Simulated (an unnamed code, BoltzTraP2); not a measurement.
# LiBiSe2 (invented, alpha-NaFeO2 type): band edges, effective masses and transport, part 2 of 4

Aim: where do the bands of LiBiSe2 (invented, alpha-NaFeO2 type) have their extrema, how heavy are electrons and holes, and what Seebeck coefficient follows?

unnamed code; DFT LDA, scalar-relativistic, plane waves, PAW.

So far, gap on the ground-state mesh (eV): step 2 (a first look on a coarse mesh) 0.985; step 3 (relaxing cell and atoms) 0.797; step 4 (relaxing cell and atoms, k-mesh 9×9×9, smearing width 0.02 eV) 0.877. The relaxed cell has a = 4.041, c = 19.206 Å (conventional setting).

### Step 5. Tighter thresholds

The runs that follow take small differences, which need a base closer to rest than an ordinary relaxation gives.

Input file input.yaml:

```yaml
crystal:
  lattice:
    - [2.0203456962, 1.1664471315, 6.4018392573]
    - [-2.0203456962, 1.1664471315, 6.4018392573]
    - [0.0, -2.3328942631, 6.4018392573]
  atoms:
    - { symbol: Li, position: [1.0, 0.0, 0.0] }
    - { symbol: Bi, position: [0.5, 0.5, 0.5] }
    - { symbol: Se, position: [0.2571222351, 0.2571222351, 0.2571222351] }
    - { symbol: Se, position: [0.7428777649, 0.7428777649, 0.7428777649] }
kpoints:
  mp_grid: { grid: [9, 9, 9] }
hamiltonian:
  xc: lda
scf:
  occupations: { method: fixed }
output:
  forces: true
  stress: true
  eigenvalues: true
relax:
  adjacent_minimum: "off"
  f_tol: 0.001
  max_steps: 60
  cell: { stress_tol: 0.01 }
```

Run with:

```bash
> dft run input.yaml --threads 2 --pin off --max-ram 5120MiB --backend cpu --events-out ev --progress --plain --runs-dir out
```

Numbers of over 12 decimals in the logs are rounded to 6 here.

Log:

```text
[...]
Crystal: 4 atoms, lattice volume = 90.520 Å³
Basis set: ecut = 420 eV, 1761 PW (Γ), FFT grids on a1−a3, a2−a3, a3
Bands: 30, of which v1, the nominal top of the filled ones, is band 25 counted from 1 (24 counted from 0)
Symmetry: 12 space group operations
[...]
k-points: 85 of 729
[...]
cell:  # Å, volume = 90.5205 Å³
    - [2.020346, 1.166447, 6.401839]
    - [-2.020346, 1.166447, 6.401839]
    - [0.0, -2.332894, 6.401839]
  atoms:
    - { symbol: Li, position: [1.0, 0.0, 5.551115123125783e-17] }
    - { symbol: Bi, position: [0.500000, 0.500000, 0.5] }
    - { symbol: Se, position: [0.2571222351, 0.2571222351, 0.2571222351] }
    - { symbol: Se, position: [0.742878, 0.742878, 0.7428777649] }
[key lines of the parts left out:]
SCF converged after 5 iterations
Free energy (F): -23056.958730 eV
Fermi energy:    8.467183 eV
P = ⅓ Tr σ = 0.0013 GPa (0.013 kbar)
```

Elapsed: 4.9 s, on 2 threads of AMD EPYC 9R45, shared host; peak memory 0.55 GiB.

Little changed from the start: no atom moved by 0.005 Å and no cell edge by 0.1 %.

This step gave:

- pressure: 0.001291 GPa

### Step 6. Bands over the whole zone

Transport needs the bands over the whole zone. They are solved at fixed density on 18×18×18 points, with empty bands.

input.yaml, the sections that differ from step 5:

```yaml
kpoints:
  mp_grid: { grid: [9, 9, 9] }
  band_path:
    path:
      - [[0.0, 0.0, 0.0], [0.5, 0.5, 0.5], [0.81120089, 0.18879911, 0.5]]
      - [[0.5, -0.18879911, 0.18879911], [0.5, 0.0, 0.0], [0.0, 0.0, 0.0], [0.34439955, -0.34439955, 0.0]]
      - [[0.65560045, 0.0, 0.34439955], [0.5, 0.0, 0.5], [0.0, 0.0, 0.0]]
    npoints: 8
scf:
  occupations: { method: gaussian, width: 0.01 }
  n_extra_bands: 10
output:
  eigenvalues: true
  boltztrap: { nscf_kmesh: [18, 18, 18] }
checkpoint:
  read: start.run
  write: ck
  compress: false
  write_wavefunctions: false
  write_every: 100000
# crystal, hamiltonian: as in step 5
# relax: removed
```

Log:

```text
[...]
Crystal: 4 atoms, lattice volume = 90.520 Å³
Basis set: ecut = 420 eV, 1761 PW (Γ), FFT grids on a1−a3, a2−a3, a3
Bands: 35, of which v1, the nominal top of the filled ones, is band 25 counted from 1 (24 counted from 0)
Symmetry: 12 space group operations
[...]
k-points: 85 of 729
[...]
SCF iter   1: F=—  HF=-23056.958730 eV  |F-HF|=—  |Δ(HF+E_count)|=         —  Δρ=2.89e-7  dr2=4.38e-11  ethr=7.41e-8  ⟨swp⟩=4.3  Hψ=22481  notcnv=0  defer=1
eigensolver tolerance schedule: the retry pair's looser diagonalisation over-reported the residual by 846274.12 of it (diagonalisation noise at an unbounded share of the residual, at the tolerance the schedule requests for it); recorded, not acted on — ethr = c·dr2/N_el stays at c = 1.0e-1
[...]
SCF iter   6: F=-23056.958730 eV  HF=-23056.958730 eV  |F-HF|=3.64e-12  |Δ(HF+E_count)|=  3.64e-12  Δρ=1.95e-9  dr2=4.79e-15  ethr=1.00e-12  ⟨swp⟩=1.7  Hψ=7263  notcnv=0
SCF 1 converged in 6 iterations: F = -23056.958730 eV  dr2 = 4.79e-15
[...]
NSCF: frozen V_eff on 59 k-points
[...]
SCF converged after 6 iterations
Free energy (F): -23056.958730 eV
[...]
Internal energy: -23056.958730 eV  (E = F + TS)
E sigma→0 (E₀):  -23056.958730 eV
Fermi energy:    8.905653 eV
[...]
--- Band table (eV; the first three rows and the last of 85) ---
  k-point 0: bands = [... 21 lower, 6.9863, 6.9883, 7.3049, 7.3049, 9.6906, 10.4277, 10.4277, 14.3299, ... 6 higher]
  k-point 1: bands = [... 21 lower, 6.7238, 7.2361, 7.2723, 7.8474, 10.0284, 10.5078, 10.7195, 14.6368, ... 6 higher]
  k-point 2: bands = [... 21 lower, 6.2360, 7.0197, 7.0502, 7.9332, 10.3448, 11.0535, 11.2891, 13.8763, ... 6 higher]
  k-point 84: bands = [... 21 lower, 6.4664, 6.9204, 7.5848, 8.2705, 10.0120, 10.7342, 10.8489, 13.5021, ... 6 higher]
```

Elapsed: 13 s, on 2 threads; peak memory 1 GiB.

The electronic bands at the labelled points (eV, zero at the Fermi level of the run; v1 is the highest filled band, c1 the lowest empty one):

```
     point     v4     v3     v2     v1    c1    c2    c3    c4
         Γ  -1.92  -1.92  -1.60  -1.60  0.79  1.52  1.52  5.42
   halfway  -2.05  -1.47  -1.47  -1.04  0.65  1.63  1.63  4.84
         T  -2.14  -1.38  -1.38  -0.39  0.42  1.75  1.75  4.22
   halfway  -3.15  -2.57  -2.09  -1.37  1.51  2.51  2.79  4.80
        H2  -4.34  -2.58  -2.55  -1.43  1.50  2.69  3.39  6.08
jump to H0  -4.34  -2.58  -2.55  -1.43  1.50  2.69  3.39  6.08
   halfway  -4.39  -3.12  -2.56  -0.77  2.03  2.26  2.95  5.36
         L  -3.38  -3.35  -2.29  -1.66  1.28  2.99  3.33  4.57
   halfway  -2.79  -1.96  -1.95  -1.08  1.56  2.22  2.51  4.87
         Γ  -1.92  -1.92  -1.60  -1.60  0.79  1.52  1.52  5.42
   halfway  -3.11  -2.87  -1.21  -0.65  1.58  1.92  2.56  5.11
        S0  -4.33  -2.86  -2.34  -1.36  1.93  2.15  3.46  5.96
jump to S2  -4.33  -2.86  -2.34  -1.36  1.93  2.15  3.46  5.96
   halfway  -3.63  -2.32  -2.27  -1.73  1.60  1.91  2.82  4.08
         F  -3.58  -2.89  -1.47  -1.41  0.80  1.85  2.30  3.35
   halfway  -3.02  -1.56  -1.50  -1.25  0.88  2.31  2.64  4.62
         Γ  -1.92  -1.92  -1.60  -1.60  0.79  1.52  1.52  5.42
```

On this path the gap is direct, 0.81 eV, with the valence top at T and the conduction bottom at T.

### Step 7. Search between mesh points

An extremum need not lie on a mesh point. Small steps around each candidate give slope and curvature, and a Newton step moves towards the true extremum.

input.yaml, the sections that differ from step 6:

```yaml
kpoints:
  mp_grid: { grid: [9, 9, 9] }
output:
  eigenvalues: true
  eigenstates:
    kpoints:
      - [0.055555556, 0.222222222, 0.222222222]
      - [0.071857101, 0.205920676, 0.222222222]
      - [0.064967257, 0.231633924, 0.203398818]
      - [0.107210021, 0.273876687, 0.273876687]
      - [0.073737567, 0.217350367, 0.208912066]
      - [0.060427411, 0.20404021, 0.235532379]
      - [0.103607712, 0.247220511, 0.258747445]
      - [0.030557267, 0.174170066, 0.185697]
      [... 30 more points cut here ...]
# crystal, hamiltonian, scf, checkpoint: as in step 6
```

Log:

```text
[...]
Crystal: 4 atoms, lattice volume = 90.520 Å³
Basis set: ecut = 420 eV, 1761 PW (Γ), FFT grids on a1−a3, a2−a3, a3
Bands: 35, of which v1, the nominal top of the filled ones, is band 25 counted from 1 (24 counted from 0)
Symmetry: 12 space group operations
[...]
k-points: 85 of 729
[...]
SCF iter   6: F=-23056.958730 eV  HF=-23056.958730 eV  |F-HF|=3.64e-12  |Δ(HF+E_count)|=  3.64e-12  Δρ=1.95e-9  dr2=4.79e-15  ethr=1.00e-12  ⟨swp⟩=1.7  Hψ=7263  notcnv=0
SCF 1 converged in 6 iterations: F = -23056.958730 eV  dr2 = 4.79e-15
[...]
SCF converged after 6 iterations
Free energy (F): -23056.958730 eV
[...]
Internal energy: -23056.958730 eV  (E = F + TS)
E sigma→0 (E₀):  -23056.958730 eV
Fermi energy:    8.905653 eV
[...]
--- Band table (eV; the first three rows and the last of 85) ---
  k-point 0: bands = [... 21 lower, 6.9863, 6.9883, 7.3049, 7.3049, 9.6906, 10.4277, 10.4277, 14.3299, ... 6 higher]
  k-point 1: bands = [... 21 lower, 6.7238, 7.2361, 7.2723, 7.8474, 10.0284, 10.5078, 10.7195, 14.6368, ... 6 higher]
  k-point 2: bands = [... 21 lower, 6.2360, 7.0197, 7.0502, 7.9332, 10.3448, 11.0535, 11.2891, 13.8763, ... 6 higher]
  k-point 84: bands = [... 21 lower, 6.4664, 6.9204, 7.5848, 8.2705, 10.0120, 10.7342, 10.8489, 13.5021, ... 6 higher]
```

It took 3 s on 2 threads; peak memory 0.55 GiB.

### Step 8. Locating the extrema

input.yaml, the sections that differ from step 7:

```yaml
output:
  eigenvalues: true
  eigenstates:
    kpoints:
      - [0.018029293, 0.207703069, 0.207703069]
      - [0.023463142, 0.20226922, 0.207703069]
      - [0.021166527, 0.210840303, 0.201428601]
      - [0.035247448, 0.224921224, 0.224921224]
      - [0.024089964, 0.206079117, 0.20326635]
      - [0.019653245, 0.201642398, 0.212139787]
      - [0.034046679, 0.216035832, 0.219878143]
      - [0.00969653, 0.191685683, 0.195527994]
      [... 30 more points cut here ...]
# crystal, kpoints, hamiltonian, scf, checkpoint: as in step 7
```

Log:

```text
[...]
Crystal: 4 atoms, lattice volume = 90.520 Å³
Basis set: ecut = 420 eV, 1761 PW (Γ), FFT grids on a1−a3, a2−a3, a3
Bands: 35, of which v1, the nominal top of the filled ones, is band 25 counted from 1 (24 counted from 0)
Symmetry: 12 space group operations
[...]
k-points: 85 of 729
[...]
--- Band table (eV; the first three rows and the last of 85) ---
  k-point 0: bands = [... 21 lower, 6.9863, 6.9883, 7.3049, 7.3049, 9.6906, 10.4277, 10.4277, 14.3299, ... 6 higher]
  k-point 1: bands = [... 21 lower, 6.7238, 7.2361, 7.2723, 7.8474, 10.0284, 10.5078, 10.7195, 14.6368, ... 6 higher]
  k-point 2: bands = [... 21 lower, 6.2360, 7.0197, 7.0502, 7.9332, 10.3448, 11.0535, 11.2891, 13.8763, ... 6 higher]
  k-point 84: bands = [... 21 lower, 6.4664, 6.9204, 7.5848, 8.2705, 10.0120, 10.7342, 10.8489, 13.5021, ... 6 higher]
[key lines of the parts left out:]
SCF converged after 6 iterations
Free energy (F): -23056.958730 eV
Fermi energy:    8.905653 eV
```

It took 3 s on 2 threads; peak memory 0.55 GiB.

### Step 9. Effective masses

The curvature is taken from levels at small steps around each extremum, in 13 directions and at two step lengths.

input.yaml, the sections that differ from step 8:

```yaml
output:
  eigenvalues: true
  eigenstates:
    kpoints:
      - [-0.5, -0.5, -0.5]
      - [-0.497427616, -0.502572384, -0.5]
      - [-0.498514833, -0.498514833, -0.502970333]
      - [-0.491848925, -0.491848925, -0.491848925]
      - [-0.497130878, -0.500768779, -0.502100343]
      - [-0.499231221, -0.502869122, -0.497899657]
      - [-0.492417369, -0.49605527, -0.49423632]
      - [-0.50394473, -0.507582631, -0.50576368]
      [... 257 more points cut here ...]
# crystal, kpoints, hamiltonian, scf, checkpoint: as in step 8
```

Log:

```text
[...]
Crystal: 4 atoms, lattice volume = 90.520 Å³
Basis set: ecut = 420 eV, 1761 PW (Γ), FFT grids on a1−a3, a2−a3, a3
Bands: 35, of which v1, the nominal top of the filled ones, is band 25 counted from 1 (24 counted from 0)
Symmetry: 12 space group operations
[...]
k-points: 85 of 729
[...]
SCF iter   6: F=-23056.958730 eV  HF=-23056.958730 eV  |F-HF|=3.64e-12  |Δ(HF+E_count)|=  3.64e-12  Δρ=1.95e-9  dr2=4.79e-15  ethr=1.00e-12  ⟨swp⟩=1.7  Hψ=7263  notcnv=0
SCF 1 converged in 6 iterations: F = -23056.958730 eV  dr2 = 4.79e-15
[...]
SCF converged after 6 iterations
Free energy (F): -23056.958730 eV
[...]
Internal energy: -23056.958730 eV  (E = F + TS)
E sigma→0 (E₀):  -23056.958730 eV
Fermi energy:    8.905653 eV
[...]
--- Band table (eV; the first three rows and the last of 85) ---
  k-point 0: bands = [... 21 lower, 6.9863, 6.9883, 7.3049, 7.3049, 9.6906, 10.4277, 10.4277, 14.3299, ... 6 higher]
  k-point 1: bands = [... 21 lower, 6.7238, 7.2361, 7.2723, 7.8474, 10.0284, 10.5078, 10.7195, 14.6368, ... 6 higher]
  k-point 2: bands = [... 21 lower, 6.2360, 7.0197, 7.0502, 7.9332, 10.3448, 11.0535, 11.2891, 13.8763, ... 6 higher]
  k-point 84: bands = [... 21 lower, 6.4664, 6.9204, 7.5848, 8.2705, 10.0120, 10.7342, 10.8489, 13.5021, ... 6 higher]
```

It took 6.6 s on 2 threads; peak memory 0.69 GiB.

This step gave:

| Item | Value |
| --- | --- |
| gap | 0.8088 eV |
| least direct gap at the extrema | 0.8088 eV |

Principal masses from central differences at 0.008 and 0.03 1/Å; none where several bands meet, where no mass tensor could be fitted or where the gap at the point is too small for a parabola. Band extrema:

```
      band             point      k1      k2       k3  valleys in the zone  degeneracy  E - E_VBM (eV)  direct gap there (eV)  m1 (m_e)  m2 (m_e)  m3 (m_e)  DOS mass of one valley (m_e)  conductivity mass (m_e)  non-parabolicity (1/eV)
conduction                 T    -0.5    -0.5     -0.5                    1           1          0.8088                 0.8088      0.13      0.13     0.467                         0.199                    0.171                        -
conduction                 F       0    -0.5     -0.5                    3           1           1.196                  2.214     0.146     0.147      3.59                         0.425                    0.215                        -
conduction  (0.03,0.21,0.21)  0.0262  0.2121   0.2121                    6           1           1.238                  1.844     0.171       0.3      0.93                         0.363                    0.293                        -
   valence                 T    -0.5    -0.5     -0.5                    1           1               0                 0.8088     0.243      1.35      1.35                         0.761                    0.536                        -
   valence        Γ-S_0 0.53       0  0.1809  -0.1809                    6           1          -0.259                  2.259     0.182     0.482      1.27                         0.481                    0.359                        -
```

Cartesian directions of the cell. Directional masses, by row:

```
      band             point  branch from the edge  offset from the edge (eV)  m along 100 (m_e)  m along 010 (m_e)  m along 001 (m_e)  m along 110 (m_e)  m along 101 (m_e)  m along 011 (m_e)  m along 111 (m_e)
conduction                 T                     1                          0               0.13               0.13              0.467               0.13              0.203              0.203              0.171
conduction                 F                     1                          0              0.402              0.186              0.164              0.702              0.164              0.147              0.204
conduction  (0.03,0.21,0.21)                     1                          0              0.437              0.215              0.303              0.707              0.332              0.244              0.439
   valence                 T                     1                          0               1.33               1.33              0.242               1.33              0.412              0.413              0.539
   valence        Γ-S_0 0.53                     1                          0              0.251              0.537              0.395               0.21              0.235              0.361              0.198
```

The refined gap is 0.809 eV, 68 meV under the value on the ground-state mesh, which misses an extremum. Spin–orbit coupling is left out, and with these heavy atoms it can move the edges and change the masses.

[end of part 2 of 4]

[Launcher and loader lines and one remark on files are left out of these logs.]

[Logs are printed without paths, hosts, clocks, repeated set-up lines and the standing remarks that a program may print on its own settings, such as how far it seeks lower states.]

[Hosts, paths, dates, database ids (printed as entryN), source tags and the programs' standing remarks are cut or masked in the printed files.]
